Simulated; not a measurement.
# V2NO2 MXene monolayer in a perpendicular field, part 2 of 3

Aim: how the V2NO2 MXene monolayer screens a field along its normal, and what the field does to its bands. A positive field points along +c.

Plane-wave DFT, PBE-D3(BJ), built-in PAW (set soft_1); PAW set soft_1.

So far. Step 2 (Relaxing the slab): The lattice constant a goes from 2.941 to 2.885 Å.

## 3. Single point, field 0

A sawtooth potential applies the field, turning back in the middle of the vacuum. With the dipole correction the typed value is the field outside the slab. The induced dipole is small, so the SCF threshold is tight.

The cell differs from the one that the last finished run ended in (c 40.172 → 22.320 Å).

input.yaml

```yaml
crystal:
  lattice:
    - [2.8849505996, 0.0, 0.0]
    - [-1.4424752998, 2.4984405079, 0.0]
    - [0.0, 0.0, 22.3202000204]
  atoms:
    - { symbol: O, position: [0.3333333333, 0.6666666667, 0.403222193] }
    - { symbol: V, position: [0.6666666667, 0.3333333333, 0.448011783], spin: 0.12 }
    - { symbol: "N", position: [0.0, 0.0, 0.5] }
    - { symbol: V, position: [0.3333333333, 0.6666666667, 0.551988217], spin: 0.12 }
    - { symbol: O, position: [0.6666666667, 0.3333333333, 0.596777807] }
magnetization:
  spin_polarized: true
kpoints:
  mp_grid: { grid: [18, 18, 1] }
  band_path:
    path: [[0, 0, 0], [0.5, 0, 0], [0.33333333, 0.33333333, 0], [0, 0, 0]]
    npoints: 16
hamiltonian:
  xc: pbe
  dispersion: d3bj
  pseudopotentials: { kind: paw, paw: { folder: soft_1 } }
scf:
  occupations: { method: fermi_dirac, width: 0.02585 }
  convergence: { dr2_threshold: 1.0e-10 }
efield:
  axis: 3
  dipole_correction: true
  ramp_position: 0.97
  ramp_width: 0.06
  amplitude: 0
output:
  dos: { projected: true, e_range: [-6, 5] }
  write_potential: true
  write_density: true
  volumetric_format: npy
  elf: true
```

Started as:

```bash
> dft run input.yaml --threads 2 --pin off --max-ram 3072MiB --backend cpu --events-out ev --progress --plain --runs-dir out
```

Numbers of over 12 decimals in the logs are rounded to 6 here.

The program printed:

```text
[...]
Crystal: 5 atoms, lattice volume = 160.881 Å³
Basis set: ecut = 420 eV, 3111 PW (Γ)
Bands: 27, of which v1, the nominal top of the filled ones, is band 22 counted from 1 (21 counted from 0)
Symmetry: 6 space group operations
k-points: 37 of 324 (time reversal used)
[...]
Starting moments: Σ|m| = 0.24 μB on 2 of 5 sites
[...]
SCF iter   1: F=—  HF=-7356.416131 eV  |F-HF|=—  |Δ(HF+E_count)|=         —  Δρ=6.27e-2 (↑6.27e-2 ↓5.95e-2)  dr2=2.57e1  dr2_m=1.40e-2  M=0.025 μB ∫|m|=0.040 μB  β_m=0.34  ethr=3.10e-3  p=0.000 e·Å  D=9.91e-14 V/Å  ΔV_dip=-0.00 eV  dr2_dipole=8.83e-9  V_vac-E_F(+/−)=7.67/7.67 eV  ⟨swp⟩=10.2  Hψ=11242  notcnv=0
[...]
efield: sawtooth ramp at fractional position 0.9700 (set: `efield.ramp_position`, or a place that a band, a saddle search or an elastic batch's reference lends), width 0.0600; the density the first Hamiltonian is built on has a dipole p = 0.000 e·Å; the dipole correction subtracts the counter field D = 9.91e-14 V/Å, which shifts the + side's vacuum level by -0.00 eV against the − side's; the planar-averaged density in the ramp window peaks in size at 1.2e-5 e/Å³
[...]
SCF iter   2: F=—  HF=-7350.861463 eV  |F-HF|=—  |Δ(HF+E_count)|=    5.55e0  Δρ=3.38e-2 (↑3.38e-2 ↓3.15e-2)  dr2=7.92e0  dr2_m=6.10e-3  M=0.026 μB ∫|m|=0.039 μB  β_m=0.47  ethr=3.10e-3  p=-0.000 e·Å  D=-2.26e-5 V/Å  ΔV_dip=0.00 eV  dr2_dipole=1.00e-7  V_vac-E_F(+/−)=6.99/6.99 eV  ⟨swp⟩=4.1  Hψ=5827  notcnv=0  defer=39
density mixer auto → msr1: a metal under ldos (density of states about μ 1.71 of a free-electron gas's, 14 screened modes)
SCF iter   3: F=—  HF=-7348.353455 eV  |F-HF|=—  |Δ(HF+E_count)|=    2.51e0  Δρ=7.06e-3 (↑6.97e-3 ↓7.06e-3)  dr2=1.73e-1  dr2_m=5.92e-5  M=0.063 μB ∫|m|=0.067 μB  β_m=0.62  ethr=3.10e-3  p=-0.000 e·Å  D=-8.79e-6 V/Å  ΔV_dip=0.00 eV  dr2_dipole=9.64e-8  V_vac-E_F(+/−)=6.40/6.40 eV  ⟨swp⟩=4.0  Hψ=5919  notcnv=0  defer=17
[...]
SCF iter  32: F=-7348.483213 eV  HF=-7348.492207 eV  |F-HF|=8.99e-3  |Δ(HF+E_count)|=   5.83e-4  Δρ=2.60e-3 (↑2.40e-3 ↓2.60e-3)  dr2=7.61e-3  dr2_m=8.56e-3  M=0.052 μB ∫|m|=1.472 μB  ethr=1.15e-12  p=-0.002 e·Å  D=-2.27e-3 V/Å  ΔV_dip=0.05 eV  dr2_dipole=1.08e-3  V_vac-E_F(+/−)=6.32/6.27 eV  ⟨swp⟩=4.3  Hψ=18608  notcnv=0
[...]
iteration 32: the SCF's residuals had fallen too slowly under its mixing. It goes on by minimising its free energy, and can end on another state than longer mixing would; under `scf.algorithm: density_mixing` no SCF does so, but by `scf.convergence.dm_fallback`
SCF iter  33: F=—  HF=-7348.491187 eV  |F-HF|=—  |Δ(HF+E_count)|=   1.02e-3  Δρ=4.26e-4 (↑3.86e-4 ↓4.26e-4)  dr2=6.91e-4  dr2_m=1.14e-4  M=0.036 μB ∫|m|=1.482 μB  ethr=1.15e-12  p=-0.000 e·Å  D=-3.23e-4 V/Å  ΔV_dip=0.01 eV  dr2_dipole=5.39e-5  V_vac-E_F(+/−)=6.31/6.30 eV  ⟨swp⟩=4.6  Hψ=26752  notcnv=0
[...]
SCF iter  41: F=-7348.491235 eV  HF=-7348.491235 eV  |F-HF|=1.55e-11  |Δ(HF+E_count)|=  6.37e-12  Δρ=4.14e-8 (↑2.60e-8 ↓4.14e-8)  dr2=2.85e-12  dr2_m=1.27e-12  M=-0.000 μB ∫|m|=1.508 μB  ethr=1.00e-12  p=0.000 e·Å  D=6.68e-8 V/Å  ΔV_dip=-0.00 eV  dr2_dipole=1.74e-13  V_vac-E_F(+/−)=6.30/6.30 eV  ⟨swp⟩=1.2  Hψ=4361  notcnv=0
SCF 1 converged in 41 iterations: F = -7348.491235 eV  dr2 = 2.85e-12
[...]
at 18 of the mixer's solves, the last at iteration 31, it left a direction of its history that read negative out of its fit and stepped the other way along it
WARN: the starting moments were not kept: 1 of 2 ended reversed and 1 kept their direction, counting a site from 0.1 of the cell's largest site moment. The largest reversed, site 1 (counted from 0, in the order of the report's site_moments_mub), started with +0.12 μB and closes at -5.5e-1 μB in its sphere. The net magnetisation is 1.2e-7 μB in size, at most 0.1 of the 0.24 μB that the starting moments add up to as ve [...]
[...]
NSCF: frozen V_eff on 49 k-points
efield: sawtooth ramp at fractional position 0.9700 (kept from the solve that this one continues, or follows in the run), width 0.0600; the density the first Hamiltonian is built on has a dipole p = 0.000 e·Å; the dipole correction subtracts the counter field D = 6.68e-8 V/Å, which shifts the + side's vacuum level by -0.00 eV against the − side's; the planar-averaged density in the ramp window peaks in size at 1.1e-5 e/Å³
SCF converged after 41 iterations
Magnetization: -0.0000 μB (21.5000 up, 21.5000 down)
Absolute magnetization: 1.5080 μB (∫|ρ↑−ρ↓|, with the PAW one-centre terms)
[...]
Per-site moments (μB) at R_I (Å): [(-0.00872508, 0.801327), (-0.551748, 0.801327), (-2.8725341492358455e-8, 0.837366), (0.551748, 0.801327), (0.00872512, 0.801327)]
Free energy (F): -7348.491235 eV
[...]
Internal energy: -7348.483303 eV  (E = F + TS)
E sigma→0 (E₀):  -7348.487269 eV
Entropy (-TS):   -0.007932 eV (-1.586 meV/atom)
Fermi energy:    -0.427069 eV
Dipole field:    D = -0.000001 V/Å  (p = -0.000000 e·Å, saw-weighted, corrected)
Work function:   Φ+ = 6.3012 eV   Φ− = 6.3012 eV
Levels:          The Fermi level and band energies are counted from a zero that moves with the ramp; work functions are not
[...]
--- Band table (eV; the first three rows and the last of 74) ---
  k-point 0 ↑: bands = [... 18 lower, -2.8379, -2.8379, -1.5614, -1.5614, -0.4890, -0.1422, -0.1422, 1.0797, ... 1 higher]
  k-point 1 ↑: bands = [... 18 lower, -3.0758, -3.0228, -1.4453, -1.3853, -0.5258, -0.1221, -0.0541, 1.0656, ... 1 higher]
  k-point 2 ↑: bands = [... 18 lower, -3.3854, -2.9166, -1.3664, -1.0685, -0.4610, -0.0317, 0.0943, 1.0333, ... 1 higher]
  k-point 36 ↓: bands = [... 18 lower, -4.4576, -4.3769, -0.6752, -0.5900, -0.0434, 0.4447, 0.9052, 1.0481, ... 1 higher]
```

It took 3.6 min on 2 threads of Arm Neoverse V1, shared host; peak memory 0.87 GiB; 7.1 min of CPU time.

This step gave:

```yaml
energy_at_zero_smearing: -7348.4873 eV
site_moments: -0.008725, -0.5517, -2.87e-8, 0.5517, 0.008725 μB
work_function_upper_face: 6.301 eV
dipole_along_the_normal: -4.96e-7 e·Å
```

Running mean over a fixed 2.5 Å (it still follows the layers) of the planar mean; the ramp of the sawtooth is left out. The electron's electrostatic potential energy less the Fermi level by z:

```
z (Å)  electron's electrostatic potential energy less the Fermi level (eV)
    3                                                                 6.30
    4                                                                 6.30
    5                                                                 6.30
    6                                                                 6.30
    7                                                                 6.11
    8                                                                 2.08
    9                                                                -6.10
   10                                                                -11.9
   11                                                                -12.7
   12                                                                -12.4
   13                                                                -8.50
   14                                                               -0.371
   15                                                                 5.55
   16                                                                 6.28
   17                                                                 6.30
   18                                                                 6.30
   19                                                                 6.30
```

The density of states has structure finer than the step of the table below, so its rows give means over 0.2 eV, whole bins alone (the curve runs from -6 to 1.77 eV). Peaks (eV: height): total -5.89: 16.8, -4.62: 11.1, -3.35: 16.7, 0.40: 12.5, 0.81: 20.3, 1.22: 17.0, 1.44: 52.6; up = down -5.89: 8.41, -4.62: 5.57, -3.35: 8.34, 0.40: 6.26, 0.81: 10.2, 1.22: 8.51, 1.44: 26.3.

Table of density of states by energy, zero at the Fermi level; means over each step; values in states/eV a cell:

```
energy (eV)  total  up = down
       -5.8   5.93       2.97
       -5.6   2.99       1.49
       -5.4   3.01       1.51
       -5.2   2.81       1.41
       -5.0   2.14       1.07
       -4.8   2.24       1.12
       -4.6   7.69       3.84
       -4.4   6.30       3.15
       -4.2   5.00       2.50
       -4.0   3.72       1.86
       -3.8   3.99       2.00
       -3.6   2.47       1.24
       -3.4   4.43       2.22
       -3.2   1.31      0.653
       -3.0  0.945      0.473
       -2.8  0.936      0.468
       -2.6   1.24      0.618
       -2.4  0.546      0.273
       -2.2      0          0
       -2.0      0          0
       -1.8      0          0
       -1.6      0          0
       -1.4  0.169     0.0845
       -1.2   1.83      0.917
       -1.0   3.75       1.88
       -0.8   2.60       1.30
       -0.6   1.63      0.817
       -0.4   1.35      0.676
       -0.2   1.49      0.746
        0.0   4.02       2.01
        0.2   4.64       2.32
        0.4   7.45       3.73
        0.6   5.20       2.60
        0.8   8.80       4.40
        1.0   1.50      0.748
        1.2   6.08       3.04
        1.4   12.0       6.00
        1.6  0.497      0.249
```

Projected DOS per atom over height of the atomic layer and energy from the Fermi level. Layers: O V N V O from below.

Ten even steps from '_' (0.00 states/eV) to '@' (3.36 states/eV), each cell a mean:
```
__..__..__
__@@..@@__
__++..++__
__##__##__
__**__**__
__::__::__
__..__..__
__--__--__
__..__..__
__________
__________
__________
..__..__..
__________
--__::__--
--__..__--
==......==
##..__..##
==..__..==
::______::
::......::
==--==--==
```
Columns: height of the atomic layer (Å) from 9 to 13.3 (not evenly spaced); rows upwards: energy from the Fermi level (eV) from -5.96 to 1.78.

Projected DOS per atom, spin up over height of the atomic layer and energy from the Fermi level. Layers: O V N V O from below.

Ten even steps from '0' (0.00 states/eV) to '9' (2.96 states/eV), each cell a mean:
```
01000
09010
02030
04040
02050
00020
00010
01030
00010
00000
00000
00000
00000
00000
10101
10101
20002
41013
20012
10001
10001
21222
```
Columns: height of the atomic layer (Å) from 9 to 13.3 (not evenly spaced); rows upwards: energy from the Fermi level (eV) from -5.96 to 1.78.

Projected DOS per atom, spin down over height of the atomic layer and energy from the Fermi level. Layers: O V N V O from below.

Ten even steps from '0' (0.00 states/eV) to '9' (2.96 states/eV), each cell a mean:
```
00010
01090
03020
04040
05020
02000
01000
03010
01000
00000
00000
00000
00000
00000
10101
10101
20002
31014
21002
10001
10001
22212
```
Columns: height of the atomic layer (Å) from 9 to 13.3 (not evenly spaced); rows upwards: energy from the Fermi level (eV) from -5.96 to 1.78.

Deep bands are left out, so band numbers here count from the lowest band kept and differ from the log's. The electronic bands at the labelled points (eV, zero at the Fermi level; # counts the bands kept):

```
  point  up #10  up #11  up #12  up #13  down #10  down #11  down #12  down #13
      Γ   -1.13   -1.13   -0.06    0.28     -1.13     -1.13     -0.06      0.28
halfway   -1.07   -0.16    0.48    0.71     -1.07     -0.16      0.48      0.71
      M   -1.34    0.25    0.33    0.82     -1.34      0.25      0.33      0.82
halfway   -0.79    0.20    0.37    0.81     -0.79      0.20      0.37      0.81
      K   -0.25   -0.16    0.38    0.87     -0.25     -0.16      0.38      0.87
halfway   -0.80   -0.14    0.56    0.82     -0.80     -0.14      0.56      0.82
      Γ   -1.13   -1.13   -0.06    0.28     -1.13     -1.13     -0.06      0.28
```

Site moment by atom:

```
atom  site moment (μB)
  O1            -0.009
  V2            -0.552
  N3             0.000
  V4             0.552
  O5             0.009
```

Spin density in the ca plane at fractional y = 0.333, with atoms of V and O within 0.2 Å of it.

Values in e/Å³, 5 rows by 16 columns, each cell a mean:
```
 0.00  0.00  0.00  0.00  0.00  0.00 -0.02 -0.18 -0.05  0.01  0.00  0.00  0.00  0.00  0.00  0.00
 0.00  0.00  0.00  0.00  0.00  0.00 -0.05 -0.56 -0.15  0.00  0.00  0.02  0.00  0.00  0.00  0.00
 0.00  0.00  0.00  0.00  0.00  0.00 -0.02 -0.18 -0.05  0.01  0.00  0.00  0.00  0.00  0.00  0.00
 0.00  0.00  0.00  0.00  0.00  0.00  0.00 -0.02  0.00  0.02  0.03  0.00  0.00  0.00  0.00  0.00
 0.00  0.00  0.00  0.00  0.00  0.00  0.00 -0.02  0.00  0.02  0.03  0.00  0.00  0.00  0.00  0.00
```
Columns run along c (16.0 Å, from fractional 0.12 to 0.83 of the cell), rows up along a (2.9 Å). Atoms in or near the plane, at fractional coordinates: V at (0.45, 0.67), O at (0.60, 0.67).

Electrostatic potential energy in the ca plane at fractional y = 0.333, with atoms of V and O within 0.2 Å of it. With pseudopotentials it is smooth inside the atoms' cores, unlike the true potential.

Values in eV, 5 rows by 16 columns, each cell a mean:
```
  6   6   6   6   6   6   5  -1 -33 -17  -3 -12 -10   6   6   6
  6   6   6   6   6   6   5  -6 -40 -26  -1 -23 -26   6   6   6
  6   6   6   6   6   6   5  -1 -33 -17  -3 -12 -10   6   6   6
  6   6   6   6   6   6   6   2  -5  -4 -10 -11   3   6   6   6
  6   6   6   6   6   6   6   1  -5  -4 -10 -11   3   6   6   6
```
Columns run along c (16.0 Å, from fractional 0.07 to 0.78 of the cell; values clipped at the 3rd and 97th percentile), rows up along a (2.9 Å). Atoms in or near the plane, at fractional coordinates: V at (0.45, 0.67), O at (0.60, 0.67).

Valence density in the ca plane at fractional y = 0.333, with atoms of V and O within 0.2 Å of it. It is the smooth field of the valence electrons, not physical close to the nuclei.

Ten steps, logarithmic in the rise over the least value, from '0' (0 e/Å³) to '9' (13 e/Å³), each cell a mean:
```
00000000000000000001124664322223553100000000
00000000000000000000136997321235776310000000
00000000000000000000137997421135886310000000
00000000000000000000126886321235775310000000
00000000000000000001223554322223443100000000
00000000000000000001233223333333221000000000
00000000000000000001333223343343210000000000
00000000000000000001233223333333221000000000
```
Columns run along c (16.0 Å, from fractional 0.07 to 0.78 of the cell), rows up along a (2.9 Å). Atoms in or near the plane, at fractional coordinates: V at (0.45, 0.67), O at (0.60, 0.67).

The work function of the upper face is 6.30 eV.

## 4. Single point, field 0.1 V/Å

input.yaml, as its differences from that of step 3:

```diff
@@ -28,7 +28,6 @@
   dipole_correction: true
-  ramp_position: 0.97
-  ramp_width: 0.06
-  amplitude: 0
+  ramp_position: 0.9265
+  ramp_width: 0.147
+  amplitude: 0.1
 output:
-  dos: { projected: true, e_range: [-6, 5] }
   write_potential: true
@@ -36,2 +35 @@
   volumetric_format: npy
-  elf: true
```

The program printed:

```text
[...]
Crystal: 5 atoms, lattice volume = 160.881 Å³
Basis set: ecut = 420 eV, 3111 PW (Γ)
Bands: 27, of which v1, the nominal top of the filled ones, is band 22 counted from 1 (21 counted from 0)
Symmetry: 6 space group operations
k-points: 37 of 324 (time reversal used)
[...]
Starting moments: Σ|m| = 0.24 μB on 2 of 5 sites
[...]
k-point 1 ↑: bands = [... 18 lower, -3.0760, -3.0231, -1.4468, -1.3869, -0.5287, -0.1238, -0.0561, 1.0647, ... 1 higher]
  k-point 2 ↑: bands = [... 18 lower, -3.3858, -2.9167, -1.3682, -1.0700, -0.4634, -0.0335, 0.0920, 1.0324, ... 1 higher]
  k-point 36 ↓: bands = [... 18 lower, -4.4507, -4.3854, -0.6735, -0.5885, -0.0413, 0.4468, 0.9064, 1.0484, ... 1 higher]
[key lines of the parts left out:]
SCF converged after 33 iterations
Magnetization: 0.0070 μB (21.5035 up, 21.4965 down)
Free energy (F): -7348.492312 eV
Fermi energy:    -0.427262 eV
Dipole field:    D = 0.024223 V/Å  (p = 0.021536 e·Å, saw-weighted, corrected)
```

Wall time 84 s (2 threads); peak memory 0.61 GiB; 2.8 min of CPU time.

The dipole is 0.0215 e·Å.

[end of part 2 of 3]

[Logs are printed without paths, hosts, clocks, repeated set-up lines and the standing remarks that a program may print on its own settings, such as how far it seeks lower states.]

[Hosts, paths, dates, database ids (printed as entryN), source tags and the programs' standing remarks are cut or masked in the printed files.]

[Maps of the electrostatic potential energy from the program leave out the sawtooth potential of an applied field or a dipole correction, so their vacuum need not be flat; planar profiles and work functions include it.]
